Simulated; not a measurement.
# I on Hf(0001): change of the work function, part 4 of 5

Wanted: Δφ(θ) for I/Hf(0001), starting from the hcp site.

Plane-wave DFT, PBE, built-in PAW.

So far, work function, upper face (eV): step 2 (the clean slab) 4.33; step 3 (37 atoms, coverage 0.111 ML, cell 3x3) 4.15; step 4 (17 atoms, coverage 0.25 ML, cell 2x2) 4.02; step 5 (18 atoms, coverage 0.5 ML, cell 2x2) 3.75.

### 6. Adsorbate added, k-mesh 11×11×1, coverage 1 ML

System of this step: I/Hf(0001). The cell holds 5 atoms: 4 Hf and 1 I. Cell: a = 3.200 Å, b = 3.200 Å, c = 28.283 Å, α = 90.0°, β = 90.0°, γ = 60.0°. Vacuum lies along c.

Another coverage, to see how the dipoles act on each other as their distance changes.

input.yaml

```yaml
crystal:
  lattice:
    - [3.2, 0.0, 0.0]
    - [1.6, 2.7712812921, 0.0]
    - [0.0, 0.0, 28.282691954]
  atoms:
    - { symbol: Hf, position: [0.6666666667, 0.6666666667, 0.3182158196] }
    - { symbol: Hf, position: [0.0, 0.0, 0.4077122509] }
    - { symbol: Hf, position: [0.6666666667, 0.6666666667, 0.5011601337] }
    - { symbol: Hf, position: [0.0, 0.0, 0.5852329734] }
    - { symbol: I, position: [0.6666666667, 0.6666666667, 0.6817841804] }
kpoints:
  mp_grid: { grid: [11, 11, 1] }
hamiltonian:
  xc: pbe
scf:
  occupations: { method: fermi_dirac, width: 0.1 }
  convergence: { dr2_threshold: 1.0e-08 }
efield:
  axis: 3
  dipole_correction: true
  ramp_position: 0.97
  ramp_width: 0.06
relax:
  f_tol: 0.02
  max_steps: 60
  constraints: [{ sites: [0, 1] }]
output:
  bader: true
  write_potential: true
  write_density: true
  volumetric_format: npy
```

Run with:

```console
$ dft run input.yaml --threads 4 --pin off --max-ram 12288MiB --backend cpu --events-out ev --progress --plain --runs-dir out
```

Numbers of over 12 decimals in the logs are rounded to 6 here.

Log:

```text
[...]
Crystal: 5 atoms, lattice volume = 250.814 Å³
Basis set: ecut = 420 eV, 4943 PW (Γ), exchange–correlation on 48×48×384 points (8 copies of the dense FFT grid, shifted against one another)
Bands: 73, of which v1, the nominal top of the filled ones, is band 61 counted from 1 (60 counted from 0)
Symmetry: 6 space group operations
[...]
- { symbol: Hf, position: [0.666667, 0.666667, 0.499990] }
[...]
- { symbol: I, position: [0.666667, 0.666667, 0.666014] }
--- Bader charges: 5 sites ---
  site symbol  charge [e]  shift [e]
     0     Hf     -0.0579     0.0000
     1     Hf      0.0539     0.0000
     2     Hf      0.0925     0.0000
     3     Hf      0.4261     0.0003
     4      I     -0.5146     0.0003
  estimated error of the sums over rays = 5.2e-4 e
[key lines of the parts left out:]
SCF converged after 7 iterations
Free energy (F): -70397.333391 eV
Fermi energy:    6.546389 eV
Dipole field:    D = 0.041016 V/Å  (p = 0.056852 e·Å, saw-weighted, corrected)
Work function:   Φ+ = 3.1970 eV   Φ− = 4.3570 eV
```

Elapsed: 50 s, on 4 threads of Intel Xeon Platinum 8375C at 2.90GHz (Ice Lake), shared host; peak memory 0.89 GiB; 3.1 min of CPU time.

Relaxation path:

```tsv
step	energy less that of the first step (eV)	largest force component (eV/Å)
1	0.0000	1.2436
2	-0.3387	0.6552
3	-0.3643	0.9241
4	-0.4075	0.1170
5	-0.4082	0.0053
```

Forces are held to the 6 operations that the run works with; a distortion that breaks them can't arise in this run.

The atoms that moved most (Å):

```tsv
atom	dx	dy	dz	length
I5	0.000	0.000	-0.446	0.446
Hf4	0.000	0.000	0.064	0.064
Hf3	0.000	0.000	-0.033	0.033
```

Final coordinates:

```xyz
5
Lattice="3.2000 0.0000 0.0000 1.6000 2.7713 0.0000 0.0000 0.0000 28.2827" Properties=species:S:1:pos:R:3
Hf    3.2000    1.8475    9.0000
Hf    0.0000    0.0000   11.5312
Hf    3.2000    1.8475   14.1411
Hf    0.0000    0.0000   16.6155
I     3.2000    1.8475   18.8367
```

The relaxation took 5 steps and lowered the energy by 0.41 eV; the largest force on the free atoms ends at 0.0053 eV/Å.

The covered face has 3.20 eV, -1.13 eV against the clean one; the bare back face has moved by -0.02 eV, a measure of how thin the slab is.

### 7. Work function against coverage

This step: plane-wave DFT, PBE, built-in PAW; work function against coverage.

The runs are now put side by side.

This step gave:

| Quantity | Value |
| --- | --- |
| work function of the clean face | 4.326 eV |
| largest change of the work function | -1.129 eV |

Work function of the covered face against coverage:

```tsv
coverage (adsorbates/nm²)	work function of the covered face (eV)
0.00	4.33
1.25	4.15
2.82	4.02
5.64	3.75
11.28	3.20
```

The dipole per adsorbate comes from the change of the cell's dipole. Coverage, by row:

```tsv
coverage (1/nm²)	coverage (ML)	work function (eV)	change (eV)	dipole per adsorbate, positive end outwards (debye)	mean height of the added atoms over the highest substrate atom (Å)
1.253	0.1111	4.155	-0.1712	0.363	2.351
2.819	0.25	4.018	-0.3079	0.288	2.344
5.638	0.5	3.748	-0.5777	0.271	2.189
11.28	1	3.197	-1.129	0.26	2.221
```

### 8. The slab at 0.25 ML, atoms frozen

This step: plane-wave DFT, PBE, built-in PAW.

System of this step: I/Hf(0001). The cell holds 17 atoms: 16 Hf and 1 I. Its edges and angles: a = 6.400 Å, b = 6.400 Å, c = 28.283 Å, α = 90.0°, β = 90.0°, γ = 60.0°. Vacuum lies along c.

To see where the charge goes, the covered slab, the bare substrate and the adsorbate layer are each run at the same frozen positions and on the same grid.

input.yaml

```yaml
crystal:
  lattice:
    - [6.4, 0.0, 0.0]
    - [3.2, 5.5425625842, 0.0]
    - [0.0, 0.0, 28.282691954]
  atoms:
    - { symbol: Hf, position: [0.3333333333, 0.3333333333, 0.3182158196] }
    - { symbol: Hf, position: [0.0, 0.0, 0.4077122509] }
    - { symbol: Hf, position: [0.3333333333, 0.3333333333, 0.5046197758] }
    - { symbol: Hf, position: [0.0, 0.0, 0.5808289446] }
    - { symbol: Hf, position: [0.3333333333, 0.8333333333, 0.3182158196] }
    - { symbol: Hf, position: [0.0, 0.5, 0.4077122509] }
    - { symbol: Hf, position: [0.3357102713, 0.8321448643, 0.4996872031] }
    - { symbol: Hf, position: [-0.0141674691, 0.5070837346, 0.5879870399] }
    - { symbol: Hf, position: [0.8333333333, 0.3333333333, 0.3182158196] }
    - { symbol: Hf, position: [0.5, 0.0, 0.4077122509] }
    - { symbol: Hf, position: [0.8321448643, 0.3357102713, 0.4996872031] }
    - { symbol: Hf, position: [0.5070837346, -0.0141674691, 0.5879870399] }
    - { symbol: Hf, position: [0.8333333333, 0.8333333333, 0.3182158196] }
    - { symbol: Hf, position: [0.5, 0.5, 0.4077122509] }
    - { symbol: Hf, position: [0.8321448643, 0.8321448643, 0.4996872031] }
    - { symbol: Hf, position: [0.5070837346, 0.5070837346, 0.5879870399] }
    - { symbol: I, position: [0.3333333333, 0.3333333333, 0.6708587625] }
kpoints:
  mp_grid: { grid: [6, 6, 1] }
hamiltonian:
  xc: pbe
scf:
  occupations: { method: fermi_dirac, width: 0.1 }
  convergence: { dr2_threshold: 1.0e-08 }
efield:
  axis: 3
  dipole_correction: true
  ramp_position: 0.97
  ramp_width: 0.06
output:
  write_potential: true
  write_density: true
  volumetric_format: npy
```

Log:

```text
[...]
Crystal: 17 atoms, lattice volume = 1003.255 Å³
Basis set: ecut = 420 eV, 19655 PW (Γ)
Bands: 260, of which v1, the nominal top of the filled ones, is band 217 counted from 1 (216 counted from 0)
Symmetry: 6 space group operations
[...]
k-points: 7 of 36 (time reversal used)
[...]
SCF iter   1: F=—  HF=-259049.846375 eV  |F-HF|=—  |Δ(HF+E_count)|=         —  Δρ=6.18e-3  dr2=9.23e0  ethr=1.77e-3  p=0.063 e·Å  D=1.13e-2 V/Å  ΔV_dip=-0.32 eV  dr2_dipole=7.27e-1  V_vac-E_F(+/−)=4.07/4.39 eV  ⟨swp⟩=7.1  Hψ=6105  notcnv=0  defer=13
[...]
SCF iter  11: F=-259049.597837 eV  HF=-259049.597837 eV  |F-HF|=4.98e-9  |Δ(HF+E_count)|=   3.20e-9  Δρ=4.47e-7  dr2=6.03e-9  ethr=2.31e-12  p=0.070 e·Å  D=1.27e-2 V/Å  ΔV_dip=-0.36 eV  dr2_dipole=4.30e-10  V_vac-E_F(+/−)=4.02/4.38 eV  ⟨swp⟩=4.6  Hψ=5150  notcnv=0
SCF 1 converged in 11 iterations: F = -259049.597837 eV  dr2 = 6.03e-9
[...]
SCF converged after 11 iterations
Free energy (F): -259049.597837 eV
[...]
Internal energy: -259048.841028 eV  (E = F + TS)
E sigma→0 (E₀):  -259049.219432 eV
Entropy (-TS):   -0.756809 eV (-44.518 meV/atom)
Fermi energy:    4.949074 eV
Dipole field:    D = 0.012702 V/Å  (p = 0.070424 e·Å, saw-weighted, corrected)
Work function:   Φ+ = 4.0181 eV   Φ− = 4.3773 eV
[...]
--- Band table (eV; the first three rows and the last of 7) ---
  k-point 0: bands = [... 213 lower, 5.1161, 5.2225, 5.3604, 5.5851, 5.5851, 5.6553, 5.8459, 5.8459, ... 39 higher]
  k-point 1: bands = [... 213 lower, 5.0860, 5.1292, 5.2180, 5.4440, 5.4526, 5.4791, 5.5898, 5.6365, ... 39 higher]
  k-point 2: bands = [... 213 lower, 4.8451, 4.8695, 4.9368, 4.9958, 5.0346, 5.1917, 5.2502, 5.2618, ... 39 higher]
  k-point 6: bands = [... 213 lower, 4.4434, 4.5325, 4.5354, 4.5839, 4.5958, 4.7501, 4.9082, 5.0299, ... 39 higher]
```

Wall time 81 s (4 threads); peak memory 5.4 GiB.

The column dr2 measures how far the density is from self-consistency, as an energy; F and HF (Harris–Foulkes) agree once it is small.

Numbers from this step:

* energy at zero smearing: -259049.2194 eV
* work function, upper face: 4.018 eV
* work function, lower face: 4.377 eV
* dipole along the normal: 0.07042 e·Å
* step between the vacuum levels: -0.3592 eV

The work function of the upper face is 4.02 eV.

### 9. The substrate of the 0.25 ML cell alone

System of this step: I/Hf(0001), substrate alone, atoms held. The cell holds 16 atoms: 16 Hf. Cell: a = 6.400 Å, b = 6.400 Å, c = 28.283 Å, α = 90.0°, β = 90.0°, γ = 60.0°. Vacuum lies along c.

The second part, atoms unmoved.

input.yaml: that of step 8 with these lines changed.

```diff
@@ -22,3 +22,2 @@
     - { symbol: Hf, position: [0.5070837346, 0.5070837346, 0.5879870399] }
-    - { symbol: I, position: [0.3333333333, 0.3333333333, 0.6708587625] }
 kpoints:
```

Log:

```text
[...]
Crystal: 16 atoms, lattice volume = 1003.255 Å³
Basis set: ecut = 420 eV, 19655 PW (Γ)
Bands: 250, of which v1, the nominal top of the filled ones, is band 208 counted from 1 (207 counted from 0)
Symmetry: 6 space group operations
[...]
k-points: 7 of 36 (time reversal used)
[...]
SCF iter   1: F=—  HF=-251534.375390 eV  |F-HF|=—  |Δ(HF+E_count)|=         —  Δρ=5.86e-3  dr2=7.34e0  ethr=1.77e-3  p=-0.006 e·Å  D=-1.04e-3 V/Å  ΔV_dip=0.03 eV  dr2_dipole=6.09e-3  V_vac-E_F(+/−)=4.46/4.43 eV  ⟨swp⟩=6.0  Hψ=5695  notcnv=0  defer=10
[...]
SCF iter  12: F=-251534.173985 eV  HF=-251534.173985 eV  |F-HF|=1.46e-10  |Δ(HF+E_count)|=   2.04e-9  Δρ=1.72e-7  dr2=7.82e-10  ethr=2.40e-12  p=0.018 e·Å  D=3.32e-3 V/Å  ΔV_dip=-0.09 eV  dr2_dipole=4.88e-11  V_vac-E_F(+/−)=4.29/4.38 eV  ⟨swp⟩=3.6  Hψ=4156  notcnv=0
SCF 1 converged in 12 iterations: F = -251534.173985 eV  dr2 = 7.82e-10
[...]
SCF converged after 12 iterations
Free energy (F): -251534.173985 eV
[...]
Internal energy: -251533.389516 eV  (E = F + TS)
E sigma→0 (E₀):  -251533.781750 eV
Entropy (-TS):   -0.784469 eV (-49.029 meV/atom)
Fermi energy:    4.422571 eV
Dipole field:    D = 0.003317 V/Å  (p = 0.018391 e·Å, saw-weighted, corrected)
Work function:   Φ+ = 4.2853 eV   Φ− = 4.3791 eV
[...]
--- Band table (eV; the first three rows and the last of 7) ---
  k-point 0: bands = [... 204 lower, 4.5605, 4.5605, 4.8444, 4.9115, 4.9745, 4.9745, 5.1395, 5.3775, ... 38 higher]
  k-point 1: bands = [... 204 lower, 4.5313, 4.5515, 4.6732, 4.7683, 4.8157, 4.8342, 5.0102, 5.1762, ... 38 higher]
  k-point 2: bands = [... 204 lower, 4.2570, 4.2744, 4.3775, 4.4235, 4.4431, 4.4702, 4.6968, 4.7577, ... 38 higher]
  k-point 6: bands = [... 204 lower, 3.8710, 3.9999, 4.0043, 4.0309, 4.0320, 4.1255, 4.3789, 4.4160, ... 38 higher]
```

The job ended after 76 s (4 threads; peak memory 5.1 GiB; 4.9 min of CPU time).

This step gave:

- energy at zero smearing: -251533.7818 eV
- work function, upper face: 4.285 eV
- work function, lower face: 4.379 eV
- dipole along the normal: 0.01839 e·Å
- step between the vacuum levels: -0.09381 eV

The work function of the upper face is 4.29 eV.

### 10. The adsorbate layer of the 0.25 ML cell alone

System of this step: I/Hf(0001), adsorbate layer alone, atoms held. The cell holds 1 atom: 1 I. Cell: a = 6.400 Å, b = 6.400 Å, c = 28.283 Å, α = 90.0°, β = 90.0°, γ = 60.0°. Vacuum lies along c.

The third part; a free layer of atoms may carry a moment, so spin is on.

input.yaml, the sections that differ from step 9:

```yaml
crystal:
  lattice:
    - [6.4, 0.0, 0.0]
    - [3.2, 5.5425625842, 0.0]
    - [0.0, 0.0, 28.282691954]
  atoms:
    - { symbol: I, position: [0.3333333333, 0.3333333333, 0.6708587625], spin: 1.0 }
magnetization:
  spin_polarized: true
# kpoints, hamiltonian, scf, efield, output: as in step 9
```

Log:

```text
[...]
Crystal: 1 atoms, lattice volume = 1003.255 Å³
Basis set: ecut = 420 eV, 19655 PW (Γ)
Bands: 13, of which v1, the nominal top of the filled ones, is band 9 counted from 1 (8 counted from 0)
Symmetry: 12 space group operations
k-points: 7 of 36
[...]
Starting moments: Σ|m| = 1 μB on 1 of 1 site
[...]
SCF iter   1: F=—  HF=-7511.639210 eV  |F-HF|=—  |Δ(HF+E_count)|=         —  Δρ=7.94e-3 (↑7.93e-3 ↓7.94e-3)  dr2=1.00e-5  dr2_m=5.79e-1  M=0.878 μB ∫|m|=0.878 μB  β_m=0.30  ethr=4.57e-7  p=0.000 e·Å  D=3.34e-7 V/Å  ΔV_dip=-0.00 eV  dr2_dipole=1.22e-12  V_vac-E_F(+/−)=6.85/6.85 eV  ⟨swp⟩=4.5  Hψ=1900  notcnv=0
[...]
spin=Collinear: Resta preconditioning applied to the charge; magnetization (m = ρ↑ − ρ↓) channel mixes plain (no charge-response kernel on spin).
SCF iter   2: F=—  HF=-7511.692791 eV  |F-HF|=—  |Δ(HF+E_count)|=   5.36e-2  Δρ=5.59e-3 (↑5.58e-3 ↓5.59e-3)  dr2=3.31e-6  dr2_m=2.87e-1  M=0.935 μB ∫|m|=0.935 μB  β_m=0.30  ethr=5.91e-8  p=0.000 e·Å  D=5.26e-7 V/Å  ΔV_dip=-0.00 eV  dr2_dipole=7.78e-14  V_vac-E_F(+/−)=6.82/6.82 eV  ⟨swp⟩=3.0  Hψ=434  notcnv=0  κ⁻¹=1.0e0(r=1)
[...]
SCF iter   6: F=—  HF=-7511.746333 eV  |F-HF|=—  |Δ(HF+E_count)|=   9.42e-3  Δρ=1.35e-5 (↑1.35e-5 ↓1.20e-5)  dr2=3.63e-6  dr2_m=7.21e-7  M=0.994 μB ∫|m|=0.994 μB  β_m=1.20  ethr=5.42e-9  p=0.000 e·Å  D=2.50e-7 V/Å  ΔV_dip=-0.00 eV  dr2_dipole=8.09e-12  V_vac-E_F(+/−)=6.69/6.69 eV  ⟨swp⟩=3.9  Hψ=436  notcnv=0
[...]
spin-set hold released at iteration 6 (site moments contracting): the magnetisation degrees of freedom join the quasi-Newton model from the next iteration; the mixer history was flushed
SCF iter   7: F=—  HF=-7511.751065 eV  |F-HF|=—  |Δ(HF+E_count)|=   4.73e-3  Δρ=8.21e-6 (↑7.62e-6 ↓8.21e-6)  dr2=1.66e-6  dr2_m=2.53e-7  M=0.994 μB ∫|m|=0.994 μB  β_m=1.20  ethr=5.42e-9  p=0.000 e·Å  D=7.36e-7 V/Å  ΔV_dip=-0.00 eV  dr2_dipole=2.42e-12  V_vac-E_F(+/−)=6.69/6.69 eV  ⟨swp⟩=3.5  Hψ=364  notcnv=0  κ⁻¹=1.0e0(r=1)
density mixer auto → broyden: gapped, with many states about μ (density of states about μ 1.95 of a free-electron gas's, 54 screened modes)
SCF iter   8: F=—  HF=-7511.755574 eV  |F-HF|=—  |Δ(HF+E_count)|=   4.51e-3  Δρ=2.93e-6 (↑1.69e-6 ↓2.93e-6)  dr2=2.98e-8  dr2_m=3.98e-8  M=0.994 μB ∫|m|=0.994 μB  β_m=1.20  ethr=5.42e-9  p=0.000 e·Å  D=1.44e-6 V/Å  ΔV_dip=-0.00 eV  dr2_dipole=5.73e-14  V_vac-E_F(+/−)=6.69/6.69 eV  ⟨swp⟩=4.0  Hψ=448  notcnv=0  κ⁻¹=4.9e-2(r=2)
[...]
SCF iter  16: F=-7511.755831 eV  HF=-7511.755831 eV  |F-HF|=5.33e-9  |Δ(HF+E_count)|=   1.92e-8  Δρ=7.72e-9 (↑7.09e-9 ↓7.72e-9)  dr2=4.26e-13  dr2_m=1.86e-13  M=0.994 μB ∫|m|=0.994 μB  ethr=1.00e-12  p=0.000 e·Å  D=1.39e-6 V/Å  ΔV_dip=-0.00 eV  dr2_dipole=1.43e-15  V_vac-E_F(+/−)=6.69/6.69 eV  ⟨swp⟩=3.6  Hψ=537  notcnv=0
SCF 1 converged in 16 iterations: F = -7511.755831 eV  dr2 = 4.26e-13
[...]
this state was not tested for a lower state beside it, because the mixer in use, unlike msr1, does not test its closes by its own steps (another_mixer; see scf.mixing.algorithm and scf.lower_state_search)
SCF converged after 16 iterations
Magnetization: 0.9939 μB (8.9970 up, 8.0030 down)
Absolute magnetization: 0.9954 μB (∫|ρ↑−ρ↓|, with the PAW one-centre terms)
[...]
Per-site moments (μB) at R_I (Å): [(0.988170, 2.640000)]
Free energy (F): -7511.755831 eV
[...]
Internal energy: -7511.565059 eV  (E = F + TS)
E sigma→0 (E₀):  -7511.660445 eV
Entropy (-TS):   -0.190772 eV (-190.772 meV/atom)
Fermi energy:    -6.232827 eV
Dipole field:    D = 0.000001 V/Å  (p = 0.000008 e·Å, saw-weighted, corrected)
Work function:   Φ+ = 6.6877 eV   Φ− = 6.6878 eV
[...]
--- Band table (eV; the first three rows and the last of 14) ---
  k-point 0 ↑: bands = [... 5 lower, -17.2431, -6.9338, -6.8815, -6.8815, -0.8712, 0.2658, 0.4707, 0.8102]
  k-point 1 ↑: bands = [... 5 lower, -17.2425, -6.9303, -6.9059, -6.8872, -0.6801, 0.3704, 0.6093, 0.9531]
  k-point 2 ↑: bands = [... 5 lower, -17.2412, -6.9531, -6.9232, -6.8984, -0.1759, 0.6613, 1.0161, 1.2164]
  k-point 6 ↓: bands = [... 5 lower, -16.6256, -6.3297, -6.3297, -6.2965, 1.0814, 1.0814, 1.1079, 1.4472]
```

The job ended after 14 s (4 threads; peak memory 1.2 GiB).

This step gave:

* energy at zero smearing: -7511.6604 eV
* total moment: 0.9939 μB
* site moments: 0.9882 μB
* work function, upper face: 6.688 eV
* dipole along the normal: 7.56e-6 e·Å

Site moment by atom:

```tsv
atom	site moment (μB)
I1	0.988
```

The free layer carries a moment of 1.0 μB a cell.

### 11. Density difference at 0.25 ML

This step: plane-wave DFT, PBE, built-in PAW; density difference on adsorption.

The densities of the parts are taken from that of the whole and averaged over planes; the first moment of what is left gives the step in the potential.

Numbers from this step:

| Quantity | Value |
| --- | --- |
| largest charge moved | 0.001422 e/Å² |
| potential step from the moved charge | -0.2664 eV |

The electron density difference oscillates, so the rows of the table below give means over windows of 1 Å about each position, cut where the curve ends. Its maxima inside the range that stand out by 2 % of the span (Å: e/Å³): 10.5: 1.9e-4, 12.1: 2.3e-4, 14.1: 7.9e-4, 16.4: 0.00237, 18.0: 0.00360, 19.6: -1.9e-5. Its minima: 9.6: -1.8e-4, 11.5: -1.6e-4, 13.4: -5.0e-4, 15.6: -0.00160, 17.2: -0.00388, 19.3: -7.2e-4, 20.2: -0.00113.

Planar mean, whole system less its parts. Table of electron density difference by z; means over each step:

```tsv
z (Å)	electron density difference (e/Å³)
4	-7.5e-8
5	-4.1e-7
6	-1.4e-6
7	-1.2e-6
8	-3.4e-6
9	1.9e-5
10	6.6e-6
11	2.1e-5
12	7.5e-5
13	-3.1e-4
14	3.9e-4
15	-4.7e-4
16	3.2e-4
17	-0.00129
18	0.00206
19	3.6e-4
20	-7.3e-4
21	-4.1e-4
22	-4.3e-5
23	-3.1e-6
24	-1.9e-7
```

The electrons moved below z oscillates, so the rows of the table below give means over windows of 2.21 Å about each position, cut where the curve ends. Its maxima inside the range that stand out by 2 % of the span (Å: e/Å²): 10.9: 8.4e-5, 12.5: 1.2e-4, 14.7: 3.1e-4, 16.8: 5.3e-4, 19.0: 0.00142. Its minima: 9.9: -4.4e-5, 11.8: 8.1e-6, 13.7: -2.6e-4, 15.9: -8.4e-4, 17.5: -0.00140.

Planar mean, whole system less its parts. Table of electrons moved below z by z; means over each step:

```tsv
z (Å)	electrons moved below z (e/Å²)
3.31	-1.9e-8
5.53	-7.9e-7
7.73	-3.3e-6
9.95	1.6e-5
12.16	4.8e-5
14.37	7.2e-6
16.57	-4.2e-4
18.79	7.5e-4
21.00	2.7e-4
23.21	1.1e-6
25.41	-2.3e-7
27.62	-2.3e-7
```

(Part 4 of 5 ends here.)

[Logs are printed without paths, hosts, clocks, repeated set-up lines and the standing remarks that a program may print on its own settings, such as how far it seeks lower states.]

[Hosts, paths, dates, database ids (printed as entryN), source tags and the programs' standing remarks are cut or masked in the printed files.]

[Maps of the electrostatic potential energy from the program leave out the sawtooth potential of an applied field or a dipole correction, so their vacuum need not be flat; planar profiles and work functions include it.]
